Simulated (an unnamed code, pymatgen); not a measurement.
# What does RbTi₂ look like in a diffractometer?

```cif
data_sample
_cell_length_a 3.59229
_cell_length_b 3.59229
_cell_length_c 7.19241
_cell_angle_alpha 90.0000
_cell_angle_beta 90.0000
_cell_angle_gamma 90.0000
_space_group_name_H-M_alt 'P4/mmm'
_space_group_IT_number 123
loop_
_space_group_symop_operation_xyz
  'x,y,z'
  '-x,-y,-z'
  '-y,x,z'
  'y,-x,-z'
  '-x,-y,z'
  'x,y,-z'
  'y,-x,z'
  '-y,x,-z'
  'x,-y,-z'
  '-x,y,z'
  '-y,-x,-z'
  'y,x,z'
  '-x,y,-z'
  'x,-y,z'
  'y,x,-z'
  '-y,-x,z'
loop_
_atom_site_label
_atom_site_type_symbol
_atom_site_fract_x
_atom_site_fract_y
_atom_site_fract_z
_atom_site_occupancy
  Rb1 Rb 0.000000 0.000000 0.000000 1
  Ti1 Ti 0.000000 0.500000 0.500000 1
```

A made-up structure: cell and coordinates come from a r2SCAN relaxation of a made-up starting structure.

Q: Which lines appear with X-rays of λ = 0.9549 Å between 0° and 50°, and how strong are they (lines of intensity 1 or more; no thermal factor)?

```
2θ (°)   d (Å)      I  hkl
 7.612  7.1924    2.2  001
15.259  3.5962   74.3  002
15.276  3.5923   33.0  100
17.088  3.2137   50.0  101
21.656  2.5415   26.9  102
22.997  2.3951  100.0  111
27.705  1.9941   13.5  103
30.797  1.7981   10.6  004
30.831  1.7961   21.0  200
31.786  1.7435   38.3  113
34.547  1.6079    7.1  104
34.571  1.6069   29.4  202
34.578  1.6065    7.1  210
35.458  1.5679   13.1  211
37.992  1.4668   10.6  212
41.898  1.3354    3.9  105
41.924  1.3346    7.8  213
44.138  1.2708   13.2  204
44.163  1.2701    6.6  220
44.846  1.2517   12.5  115
46.943  1.1987    2.7  006
46.973  1.1980    5.4  214
46.991  1.1976   10.6  222
46.997  1.1974    1.4  300
47.684  1.1812    2.6  301
49.655  1.1371    2.2  106
49.701  1.1361    2.2  302
```

The strongest lines are 111 at 23.00°, 002 at 15.26° and 101 at 17.09°. Calculated with pymatgen: kinematic powder X-ray diffraction, neutral independent atoms without anomalous dispersion, Lorentz-polarisation factor of an unpolarised beam without monochromator.

Intensity goes as |F|² × multiplicity × Lorentz-polarisation factor, with F = Σ f exp(−B s²) × Σ exp 2πi(hx + ky + lz) over the elements, s = sin θ/λ (f in electrons):

| hkl | s (Å⁻¹) | Rb: f·T × phase sum | Ti: f·T × phase sum | abs F | m | LP | I |
| --- | --- | --- | --- | --- | --- | --- | --- |
| 111 | 0.209 | 28.90 × (1.00) | 15.77 × (2.00) | 60.4 | 8 | 47.4 | 100.0 |
| 200 | 0.278 | 25.98 × (1.00) | 13.74 × (2.00) | 53.5 | 4 | 25.5 | 21.0 |
| 103 | 0.251 | 27.06 × (1.00) | 14.50 × (0.00) | 27.1 | 8 | 32.1 | 13.5 |

For 111, |F| is 100 % of what all atoms in phase would give; for 103 it is 48 %.

Predict the lines for neutrons of λ = 1.5402 Å, 10° to 70° (lines of intensity 0.5 or more), with no thermal factor.

| 2θ (°) | d (Å) | I | hkl |
| --- | --- | --- | --- |
| 12.293 | 7.1924 | 100.0 | 001 |
| 24.758 | 3.5923 | 13.1 | 100 |
| 27.729 | 3.2137 | 21.1 | 101 |
| 35.277 | 2.5415 | 13.4 | 102 |
| 35.297 | 2.5401 | 26.0 | 110 |
| 37.473 | 2.3975 | 11.7 | 003 |
| 43.576 | 2.0748 | 35.6 | 112 |
| 45.434 | 1.9941 | 8.5 | 103 |
| 52.453 | 1.7426 | 26.0 | 201 |
| 57.233 | 1.6079 | 5.8 | 104 |
| 57.287 | 1.6065 | 5.8 | 210 |
| 58.835 | 1.5679 | 11.2 | 211 |
| 63.300 | 1.4676 | 19.4 | 114 |
| 63.339 | 1.4668 | 10.0 | 212 |
| 64.736 | 1.4385 | 4.7 | 005 |
| 64.787 | 1.4375 | 18.8 | 203 |

The strongest lines are 001 at 12.29°, 112 at 43.58° and 110 at 35.30°. These are simulated lines (pymatgen; kinematic powder neutron diffraction, constant wavelength, bound coherent scattering lengths of natural elements, Lorentz factor 1/(sin² θ cos θ), nuclear scattering alone).

Intensity goes as |F|² × multiplicity × Lorentz factor, with F = Σ b exp(−B s²) × Σ exp 2πi(hx + ky + lz) over the elements, s = sin θ/λ (b in fm):

| hkl | s (Å⁻¹) | Rb: b·T × phase sum | Ti: b·T × phase sum | abs F | m | L | I |
| --- | --- | --- | --- | --- | --- | --- | --- |
| 001 | 0.070 | 7.09 × (1.00) | -3.44 × (-2.00) | 14.0 | 2 | 87.7 | 100.0 |
| 104 | 0.311 | 7.09 × (1.00) | -3.44 × (0.00) | 7.1 | 8 | 5.0 | 5.8 |
| 114 | 0.341 | 7.09 × (1.00) | -3.44 × (-2.00) | 14.0 | 8 | 4.3 | 19.5 |

For 001, |F| is 100 % of what all atoms in phase would give; for 104 it is 51 %.

Scattering powers: Rb Z = 37, b = 7.09 fm and Ti Z = 22, b = -3.438 fm. Ti scatters neutrons with a negative length.

Measured cost of the runs behind these results (RbTi2), all on 4 threads of AMD EPYC 9R45 (Zen 5), shared host:

| program | run | level | atoms | k-mesh | cutoff | wall time |
| --- | --- | --- | --- | --- | --- | --- |
| pymatgen | X-ray powder pattern | – | – | – | – | 0.75 s |
| pymatgen | neutron powder pattern | – | – | – | – | 0.76 s |
| unnamed code | cell relaxation | r2SCAN | 3 | 5×5×7 | 500 eV | 25 s |

[Logs are printed without paths, hosts, clocks, repeated set-up lines and the standing remarks that a program may print on its own settings, such as how far it seeks lower states.]

[A formula made up here can match a known compound.]
